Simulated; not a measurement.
**2H-MoOS bilayer (AA) in a perpendicular field**

Aim: how the 2H-MoOS bilayer (AA) screens a field along its normal, and what the field does to its bands. A positive field points along +c.

Method: plane-wave DFT, PBE-D3(BJ), built-in PAW, in the first sound run; inputs show where later runs differ.

### Step 1. The starting structure

The cell holds 6 atoms: 2 S, 2 Mo and 2 O. Its edges and angles: a = 3.004 Å, b = 3.004 Å, c = 48.374 Å, α = 90.0°, β = 90.0°, γ = 120.0°. Regions: layer 1: 2H-MoOS, 3 atoms (1 S, 1 Mo and 1 O); layer 2: 2H-MoOS, 3 atoms (1 S, 1 Mo and 1 O). Vacuum lies along c.

### Step 2. Relaxation

The starting cell is a guess, so the in-plane lattice and the atoms are relaxed first, with the slab cut off from its images along the normal.

input.yaml

```yaml
crystal:
  lattice:
    - [3.003852, 0.0, 0.0]
    - [-1.501926, 2.6014121412, 0.0]
    - [0.0, 0.0, 48.373631787]
  atoms:
    - { symbol: S, position: [0.3333333333, 0.6666666667, 0.4103475234] }
    - { symbol: Mo, position: [0.0, 0.0, 0.4462974909] }
    - { symbol: O, position: [0.3333333333, 0.6666666667, 0.4695081815] }
    - { symbol: S, position: [0.3333333333, 0.6666666667, 0.5304918185] }
    - { symbol: Mo, position: [0.0, 0.0, 0.566441786] }
    - { symbol: O, position: [0.3333333333, 0.6666666667, 0.5896524766] }
  periodic: [true, true, false]
kpoints:
  mp_grid: { grid: [12, 12, 1] }
hamiltonian:
  xc: pbe
  dispersion: d3bj
scf:
  occupations: { method: fermi_dirac, width: 0.05 }
  convergence: { dr2_threshold: 1.0e-09 }
relax:
  f_tol: 0.004
  max_steps: 90
  cell: {}
output:
  write_potential: true
  write_density: true
  volumetric_format: npy
```

On the command line:

```
$ dft run input.yaml --threads 4 --pin off --max-ram 6144MiB --backend cpu --events-out ev --progress --plain --runs-dir out
```

Numbers of over 12 decimals in the logs are rounded to 6 here.

What it wrote:

```text
Warning: relax.cell: scf.convergence.dr2_threshold = 1e-9 eV is looser than the 1.72065447597e-10 eV advised for a relaxation that steers and ends on the stress (1e-10 eV for each atom of the cell: 6, times the square of relax.cell.stress_2d_tol = 0.05 N/m over 18.7 Å (the atoms' height at the walk's start and 5 Å past either face), 2.678e-2 GPa, over a crystal's default 0.05). What an SCF threshold leaves in a stress goes as its square root, and in the free energy as the threshold itself, and one threshold admits the most on a small cell: [figures from the program's tests cut] Set scf.convergence.dr2_threshold to 1.72065447597e-10 eV or tighter. [rest of the remark cut]
Engine: dft, x86_64-unknown-linux-gnu
Pseudopotentials: kind: paw
Pseudopotential: S, paw, valence charge 6, recommended cutoff 420 eV (normal), S.paw
Pseudopotential: Mo, paw, valence charge 14, recommended cutoff 420 eV (normal), Mo.paw
Pseudopotential: O, paw, valence charge 6, recommended cutoff 420 eV (normal), O.paw
Functional definition: PBE
  parameter kappa = 0.804
  parameter beta = 0.066725
  exchange = pbe_x(kappa = kappa, mu = beta*pi^2/3)
  correlation = pbe_c(beta = beta)
Crystal: 6 atoms, lattice volume = 378.004 Å³
Basis set: ecut = 420 eV, 7157 PW (Γ), exchange–correlation on 48×48×648 points (8 copies of the dense FFT grid, shifted against one another)
Bands: 32, of which v1, the nominal top of the filled ones, is band 26 counted from 1 (25 counted from 0)
Symmetry: 6 space group operations
Space group: P3m1 (ITA 156), of the structure as read, at distance tolerance 7.2e-5 Å
k-points: 19 of 144 (time reversal used)
Non-local potential: S, projectors of the file, l = 0: 2, l = 1: 2, l = 2: 2
Non-local potential: Mo, projectors of the file, l = 0: 3, l = 1: 2, l = 2: 2, l = 3: 1
Non-local potential: O, projectors of the file, l = 0: 2, l = 1: 2, l = 2: 1
PAW form: soft (Blöchl's): semilocal exchange-correlation on the pseudo side does not see the compensation charge
PAW one-centre angular grid: S, 110 points (default); XC on 64 Gauss nodes
PAW one-centre angular grid: Mo, 590 points (default); XC on 64 Gauss nodes
PAW one-centre angular grid: O, 110 points (default); XC on 64 Gauss nodes
Initial density: superposition of atomic densities (neutral atoms: chi_scale 0, normalization atom), corrected by the library's trained network
Initial wavefunctions: pseudopotential atomic-orbital guess
Functional: x = pbe(κ = 0.804, μ = 0.219515), c = pbe(β = 0.066725)
SCF iter   1: F=—  HF=-12855.337852 eV  |F-HF|=—  |Δ(HF+E_count)|=         —  Δρ=4.81e-3  dr2=6.20e-1  ethr=1.77e-3  ⟨swp⟩=16.4  Hψ=4950  notcnv=0
preconditioner: auto → LDOS  [insulator: Δε(μ)=0.300 eV  Ē_g=8.747 eV  σ=0.050 eV  W_gap=0.90  n_scr=30 (ndim 8)  ℏωp=11.5 eV  f_vac=0.752  D(μ)=0.05/eV (n_scr^D=2)  ε∞_Penn≈2.7  β→1.0]
SCF iter   2: F=—  HF=-12855.712477 eV  |F-HF|=—  |Δ(HF+E_count)|=   3.75e-1  Δρ=1.35e-2  dr2=5.58e0  ethr=1.19e-3  ⟨swp⟩=5.1  Hψ=1520  notcnv=0  recentre
SCF iter   3: F=—  HF=-12855.307317 eV  |F-HF|=—  |Δ(HF+E_count)|=   4.05e-1  Δρ=3.04e-3  dr2=3.50e-1  ethr=1.19e-3  ⟨swp⟩=4.7  Hψ=1494  notcnv=0
SCF iter   4: F=—  HF=-12855.292372 eV  |F-HF|=—  |Δ(HF+E_count)|=   1.49e-2  Δρ=3.47e-3  dr2=3.96e-1  ethr=6.73e-4  ⟨swp⟩=3.6  Hψ=1135  notcnv=0  defer=4
SCF iter   5: F=—  HF=-12855.262575 eV  |F-HF|=—  |Δ(HF+E_count)|=   2.98e-2  Δρ=2.58e-3  dr2=1.97e-1  ethr=6.73e-4  ⟨swp⟩=3.7  Hψ=1212  notcnv=0  defer=2
SCF iter   6: F=—  HF=-12855.253944 eV  |F-HF|=—  |Δ(HF+E_count)|=   8.63e-3  Δρ=1.77e-3  dr2=1.55e-1  ethr=3.78e-4  ⟨swp⟩=3.8  Hψ=951  notcnv=0
SCF iter   7: F=—  HF=-12855.251216 eV  |F-HF|=—  |Δ(HF+E_count)|=   2.73e-3  Δρ=8.08e-4  dr2=1.03e-2  ethr=2.98e-4  ⟨swp⟩=1.1  Hψ=665  notcnv=0
SCF iter   8: F=—  HF=-12855.251506 eV  |F-HF|=—  |Δ(HF+E_count)|=   2.90e-4  Δρ=8.18e-4  dr2=5.87e-3  ethr=1.99e-5  ⟨swp⟩=2.8  Hψ=1123  notcnv=0
SCF iter   9: F=—  HF=-12855.251644 eV  |F-HF|=—  |Δ(HF+E_count)|=   1.38e-4  Δρ=8.07e-4  dr2=1.43e-2  ethr=1.13e-5  ⟨swp⟩=1.5  Hψ=680  notcnv=0  recentre
SCF iter  10: F=—  HF=-12855.251911 eV  |F-HF|=—  |Δ(HF+E_count)|=   2.66e-4  Δρ=7.35e-4  dr2=2.43e-2  ethr=1.13e-5  ⟨swp⟩=1.6  Hψ=696  notcnv=0
SCF iter  11: F=—  HF=-12855.250849 eV  |F-HF|=—  |Δ(HF+E_count)|=   1.06e-3  Δρ=1.48e-4  dr2=3.09e-4  ethr=1.13e-5  ⟨swp⟩=1.4  Hψ=661  notcnv=0
SCF iter  12: F=—  HF=-12855.250911 eV  |F-HF|=—  |Δ(HF+E_count)|=   6.13e-5  Δρ=9.44e-5  dr2=5.13e-5  ethr=5.94e-7  ⟨swp⟩=2.9  Hψ=1255  notcnv=0
SCF iter  13: F=—  HF=-12855.250853 eV  |F-HF|=—  |Δ(HF+E_count)|=   5.82e-5  Δρ=3.46e-5  dr2=9.49e-6  ethr=9.86e-8  ⟨swp⟩=3.0  Hψ=1148  notcnv=0
SCF iter  14: F=—  HF=-12855.250857 eV  |F-HF|=—  |Δ(HF+E_count)|=   4.02e-6  Δρ=1.79e-5  dr2=2.32e-6  ethr=1.82e-8  ⟨swp⟩=3.4  Hψ=1361  notcnv=0
SCF iter  15: F=—  HF=-12855.251087 eV  |F-HF|=—  |Δ(HF+E_count)|=   2.30e-4  Δρ=9.96e-6  dr2=6.71e-7  ethr=4.46e-9  ⟨swp⟩=2.2  Hψ=902  notcnv=0
SCF iter  16: F=—  HF=-12855.251087 eV  |F-HF|=—  |Δ(HF+E_count)|=   5.94e-9  Δρ=3.54e-6  dr2=8.66e-8  ethr=1.29e-9  ⟨swp⟩=3.1  Hψ=1171  notcnv=0
SCF iter  17: F=—  HF=-12855.251087 eV  |F-HF|=—  |Δ(HF+E_count)|=   6.11e-8  Δρ=8.27e-7  dr2=3.84e-9  ethr=1.67e-10  ⟨swp⟩=3.4  Hψ=1369  notcnv=0
SCF iter  18: F=—  HF=-12855.251087 eV  |F-HF|=—  |Δ(HF+E_count)|=   1.56e-8  Δρ=4.57e-7  dr2=1.25e-9  ethr=7.39e-12  ⟨swp⟩=3.2  Hψ=1351  notcnv=0
SCF iter  19: F=-12855.251087 eV  HF=-12855.251087 eV  |F-HF|=1.22e-8  |Δ(HF+E_count)|=   2.51e-8  Δρ=1.63e-7  dr2=3.80e-11  ethr=1.92e-12  ⟨swp⟩=12.6  Hψ=5179  notcnv=0
SCF 1 converged in 19 iterations: F = -12855.251087 eV  dr2 = 3.80e-11
  greatest PAW one-centre occupation: 0.998 electrons in one spin orbital (limit 2), on the Mo atom at site 1 (counted from 0), in its partial waves of l = 0
relax step   1: F+E_penalty+E_count = -12855.25108694 eV  Δ(F+E_penalty+E_count) = +0.000e0 eV  max|allowed force component| = 2.135e0 eV/Å  Δτ_max = 0.0000 Å  P = -6.343 N/m  Ω = 378.004 Å³  fix = [c, alpha, beta]  reactions: c -0.000 N/m  (19 SCF iters, accepted)
Crystal: 6 atoms, lattice volume = 373.122 Å³
Basis set: ecut = 420 eV, 7097 PW (Γ), exchange–correlation on 48×48×648 points (8 copies of the dense FFT grid, shifted against one another)
Initial density: handed on by an earlier stage of this run
Initial wavefunctions: those handed on with the density
iter 1 solved again at ethr=4.93e-4 eV; its pass at ethr=3.10e-3 eV (dr2=2.56e-1 eV) is discarded
SCF iter   1: F=—  HF=-12855.521262 eV  |F-HF|=—  |Δ(HF+E_count)|=         —  Δρ=9.90e-3  dr2=2.61e-1  ethr=4.93e-4  ⟨swp⟩=2.5  Hψ=5281  notcnv=0
[...]
SCF iter  11: F=-12855.514448 eV  HF=-12855.514448 eV  |F-HF|=1.15e-7  |Δ(HF+E_count)|=   4.46e-7  Δρ=5.47e-7  dr2=6.75e-10  ethr=1.92e-12  ⟨swp⟩=11.8  Hψ=6357  notcnv=0
SCF 3 converged in 11 iterations: F = -12855.514448 eV  dr2 = 6.75e-10
relax step   3: F+E_penalty+E_count = -12855.51444837 eV  Δ(F+E_penalty+E_count) = -2.850e-2 eV  max|allowed force component| = 1.768e-1 eV/Å  Δτ_max = 0.0570 Å  P = +0.149 N/m  Ω = 371.232 Å³  energy of the carried Pulay correction = +2.809e-3 eV  fix = [c, alpha, beta]  reactions: c +0.000 N/m  (11 SCF iters, accepted)
[...]
relax step   4: F+E_penalty+E_count = -12855.51688892 eV  Δ(F+E_penalty+E_count) = -2.441e-3 eV  max|allowed force component| = 2.695e-2 eV/Å  Δτ_max = 0.0713 Å  P = -0.041 N/m  Ω = 372.256 Å³  energy of the carried Pulay correction = +2.381e-3 eV  fix = [c, alpha, beta]  reactions: c -0.000 N/m  (13 SCF iters, accepted)
[...]
relax step   5: F+E_penalty+E_count = -12855.51718789 eV  Δ(F+E_penalty+E_count) = -2.990e-4 eV  max|allowed force component| = 9.773e-3 eV/Å  Δτ_max = 0.0128 Å  P = -0.005 N/m  Ω = 372.267 Å³  energy of the carried Pulay correction = +2.376e-3 eV  fix = [c, alpha, beta]  reactions: c -0.000 N/m  (11 SCF iters, accepted)
[...]
relax step   6: F+E_penalty+E_count = -12855.51726615 eV  Δ(F+E_penalty+E_count) = -7.826e-5 eV  max|allowed force component| = 1.204e-3 eV/Å  Δτ_max = 0.0073 Å  P = +0.020 N/m  Ω = 372.199 Å³  energy of the carried Pulay correction = +2.405e-3 eV  fix = [c, alpha, beta]  reactions: c +0.000 N/m  (11 SCF iters, accepted)
Basis set: ecut = 420 eV, 7097 PW (Γ), exchange–correlation on 40×40×648 points (8 copies of the dense FFT grid, shifted against one another)
Initial wavefunctions: pseudopotential atomic-orbital guess (no wavefunctions were taken with the density)
iter 1 solved again at ethr=2.05e-7 eV; its pass at ethr=3.10e-3 eV (dr2=1.07e-4 eV) is discarded
SCF iter   1: F=—  HF=-12855.514902 eV  |F-HF|=—  |Δ(HF+E_count)|=         —  Δρ=4.26e-5  dr2=1.14e-6  ethr=2.05e-7  ⟨swp⟩=6.7  Hψ=8101  notcnv=0
preconditioner: auto → LDOS  [metal: Δε(μ)=0.123 eV  Ē_g=8.935 eV  σ=0.050 eV  W_gap=0.44  n_scr=30 (ndim 8)  ℏωp=11.5 eV  f_vac=0.750  D(μ)=0.39/eV (n_scr^D=6)  β→1.0]
SCF iter   2: F=—  HF=-12855.515126 eV  |F-HF|=—  |Δ(HF+E_count)|=   2.25e-4  Δρ=3.17e-5  dr2=4.60e-6  ethr=2.19e-9  ⟨swp⟩=4.5  Hψ=1823  notcnv=0
SCF iter   3: F=—  HF=-12855.515127 eV  |F-HF|=—  |Δ(HF+E_count)|=   4.86e-7  Δρ=2.84e-5  dr2=9.15e-6  ethr=2.19e-9  ⟨swp⟩=4.6  Hψ=1573  notcnv=0
SCF iter   4: F=—  HF=-12855.515126 eV  |F-HF|=—  |Δ(HF+E_count)|=   9.20e-7  Δρ=1.22e-5  dr2=9.44e-7  ethr=2.19e-9  ⟨swp⟩=2.5  Hψ=1009  notcnv=0
SCF iter   5: F=—  HF=-12855.515126 eV  |F-HF|=—  |Δ(HF+E_count)|=   4.37e-8  Δρ=3.39e-6  dr2=4.46e-8  ethr=1.82e-9  ⟨swp⟩=3.1  Hψ=1055  notcnv=0
SCF iter   6: F=—  HF=-12855.515126 eV  |F-HF|=—  |Δ(HF+E_count)|=   5.51e-8  Δρ=6.58e-7  dr2=2.33e-9  ethr=8.58e-11  ⟨swp⟩=3.2  Hψ=1259  notcnv=0
SCF iter   7: F=—  HF=-12855.515126 eV  |F-HF|=—  |Δ(HF+E_count)|=   8.91e-9  Δρ=4.83e-7  dr2=1.27e-9  ethr=1.92e-12  ⟨swp⟩=16.4  Hψ=6082  notcnv=0
SCF iter   8: F=-12855.515126 eV  HF=-12855.515126 eV  |F-HF|=7.25e-9  |Δ(HF+E_count)|=   7.97e-9  Δρ=2.41e-7  dr2=7.83e-10  ethr=1.92e-12  ⟨swp⟩=11.9  Hψ=4841  notcnv=0
SCF 7 converged in 8 iterations: F = -12855.515126 eV  dr2 = 7.83e-10
relax step   7: F+E_penalty+E_count = -12855.51512610 eV  Δ(F+E_penalty+E_count) = +2.140e-3 eV  max|allowed force component| = 1.053e-3 eV/Å  Δτ_max = 0.0000 Å  P = -0.036 N/m  Ω = 372.199 Å³  fix = [c, alpha, beta]  reactions: c -0.000 N/m  stress off target by 3.60e-2 N/m on what of the cell is left free  SCF on the basis re-selected at this cell (its energy is not comparable with the rows above)  (8 SCF iters)
basis re-selected at this cell: Δ(F+E_penalty+E_count) = +2.140e-3 eV, ΔP = -0.056 N/m vs the last step (what re-selecting the basis moved, of the pressure what is left beyond the Pulay correction that the steps carried, after the strain that the cell walked since its last selection, with what the two solves' SCF thresholds leave and, on support functions, any second-order correction that the steps lacked; it is no measure of the basis error at this ecutwfc). The dense FFT grid was sized anew with the basis: this SCF ran on 20×20×324 points, the steps before it on 24×24×324, so part of this shift can come from that change (see relax.cell in the input reference). [rest of the remark cut]
WARN: The output density's exchange-correlation potential varies sharply where the density is thin. Do not read a vacuum level from v_tot or v_xc, or from such a field of the output density. On a cell that repeats whose density bears no net charge and no dipole along the vacuum's axis use v_es (v_loc + v_h of the components); under efield.dipole_correction with no amplitude use v_es + v_field, which holds any externa [...]
SCF converged after 8 iterations
Free energy (F): -12855.515126 eV
Harris-Foulkes:  -12855.515126 eV  (|F-HF|=7.25e-9)
Internal energy: -12855.511711 eV  (E = F + TS)
E sigma→0 (E₀):  -12855.513418 eV
Entropy (-TS):   -0.003415 eV (-0.569 meV/atom)
Fermi energy:    -5.214801 eV
--- Per-component energies (eV) ---
  E_band       = -1220.966046
  E_kinetic    = 1446.709866
  E_local      = -272959.456380  (includes V_loc(G=0)·N_el)
  E_nonlocal   = 435.827183
  E_hartree    = 135522.411699
  E_xc         = -709.795735
  E_vxc        = -822.626556  (∫ρ·V_xc dr)
  E_paw        = -7917.090103  (= ΣΔE_a)
  E_vpaw       = -366.247342  (= ΣTr[D̂ρ^β])
  E_aug_tail   = 0.004946  (compensation charges beyond the density's cutoff)
  E_ewald      = 131327.522508
  E_disp       = -1.645696  (pairwise vdW)
  E_smearing   = -0.003415  (= −TS)
  E_closure    = -0.000000  (closes the sum)
  Σ components = -12855.515126   (vs F -12855.515126, Δ=0.00e0)
--- Forces (eV/Å), atoms counted from 1 ---
  atom   1  S      0.00000000     0.00000000    -0.00007434
  atom   2  Mo     0.00000000     0.00000000    -0.00083995
  atom   3  O      0.00000000     0.00000000     0.00042106
  atom   4  S      0.00000000     0.00000000     0.00011277
  atom   5  Mo     0.00000000     0.00000000    -0.00065901
  atom   6  O      0.00000000     0.00000000     0.00105547
  max |Σ_I F_I| component: 1.60e-5 eV/Å
--- 2D stress c σ (N/m, compression-positive) ---
       -0.036025       0.000000      -0.000000
        0.000000      -0.036025       0.000000
       -0.000000       0.000000      -0.000000
  P = ½ c Tr σ = -0.0360 N/m
--- Band table (eV; the first three rows and the last of 19) ---
  k-point 0: bands = [... 22 lower, -7.3663, -7.3663, -6.3786, -5.1921, -4.3105, -4.3105, -3.6653, -3.6653, ... 2 higher]
  k-point 1: bands = [... 22 lower, -7.5160, -7.4708, -6.5010, -5.3320, -4.3510, -4.2666, -3.9048, -3.6057, ... 2 higher]
  k-point 2: bands = [... 22 lower, -7.7220, -7.6579, -6.9208, -5.7661, -4.5512, -4.3058, -4.0301, -3.3148, ... 2 higher]
  k-point 18: bands = [... 22 lower, -9.0295, -8.2122, -7.4049, -6.2317, -5.2087, -4.0400, -3.5915, -3.0265, ... 2 higher]
  the weakly bound empty levels are not read free of the cell's end (no_gap_told)
--- Relaxed structure (6 steps of the walk, 6 accepted, 1 SCFs on fresh bases) ---
  F+E_penalty+E_count = -12855.51512610 eV   max|allowed force component| = 1.053e-3 eV/Å   (the final SCF, on the basis selected at the relaxed cell)
  cell:  # Å, volume = 372.1990 Å³
    - [2.980698, -8.568810998399926e-19, 0]
    - [-1.490349, 2.581360, 0]
    - [0, 0, 48.373631787]
  atoms:
    - { symbol: S, position: [0.333333, 0.666667, 0.410011] }
    - { symbol: Mo, position: [-6.891872368095181e-18, -3.7007434155248937e-17, 0.443707] }
    - { symbol: O, position: [0.333333, 0.666667, 0.467541] }
    - { symbol: S, position: [0.333333, 0.666667, 0.533426] }
    - { symbol: Mo, position: [1.8335900070210295e-18, -3.700743415524894e-17, 0.567131] }
    - { symbol: O, position: [0.333333, 0.666667, 0.590924] }
```

Elapsed: 20 s, on 4 threads of AMD EPYC 9R45 (Zen 5), shared host; peak memory 0.81 GiB; 74 s of CPU time.

Relaxation path:

```csv
step,energy less that of the first step (eV),largest force component (eV/Å),volume (Å³)
1,0.0000,2.1352,378.00
2,-0.2349,0.8353,373.12
3,-0.2634,0.1768,371.23
4,-0.2658,0.0269,372.26
5,-0.2661,0.0098,372.27
6,-0.2662,0.0012,372.20
7*,-0.2640,0.0011,372.20
```

Relaxation steps marked * repeat the geometry before them on a plane-wave basis chosen anew for their cell, so energy and pressure can jump there.

Forces are held to the 6 operations that the run works with; a distortion that breaks them can't arise in this run.

```csv
cell as run,before,after,change
a (Å),3.004,2.981,-0.8 %
b (Å),3.004,2.981,-0.8 %
```

The atoms that moved most (Å, along periodic axes as changes of fractional coordinates times the final cell, across vacuum about the mean position):

```csv
atom,dx,dy,dz,length
S4,0.000,0.000,0.142,0.142
Mo2,0.000,0.000,-0.125,0.125
O3,0.000,0.000,-0.095,0.095
O6,0.000,0.000,0.062,0.062
Mo5,0.000,0.000,0.033,0.033
S1,0.000,0.000,-0.016,0.016
```

Final coordinates:

```xyz
6
Lattice="2.9807 0.0000 0.0000 -1.4903 2.5814 0.0000 0.0000 0.0000 48.3736" Properties=species:S:1:pos:R:3
S     0.0000    1.7209   19.8337
Mo    0.0000    0.0000   21.4637
O     0.0000    1.7209   22.6166
S     0.0000    1.7209   25.8037
Mo    0.0000    0.0000   27.4342
O     0.0000    1.7209   28.5852
```

Numbers from this step:

* energy at zero smearing: -12855.5134 eV

The lattice constant a goes from 3.004 to 2.981 Å.

(Part 1 of 3 ends here.)

[Logs are printed without paths, hosts, clocks, repeated set-up lines and the standing remarks that a program may print on its own settings, such as how far it seeks lower states.]

[Hosts, paths, dates, database ids (printed as entryN), source tags and the programs' standing remarks are cut or masked in the printed files.]

[Maps of the electrostatic potential energy from the program leave out the sawtooth potential of an applied field or a dipole correction, so their vacuum need not be flat; planar profiles and work functions include it.]
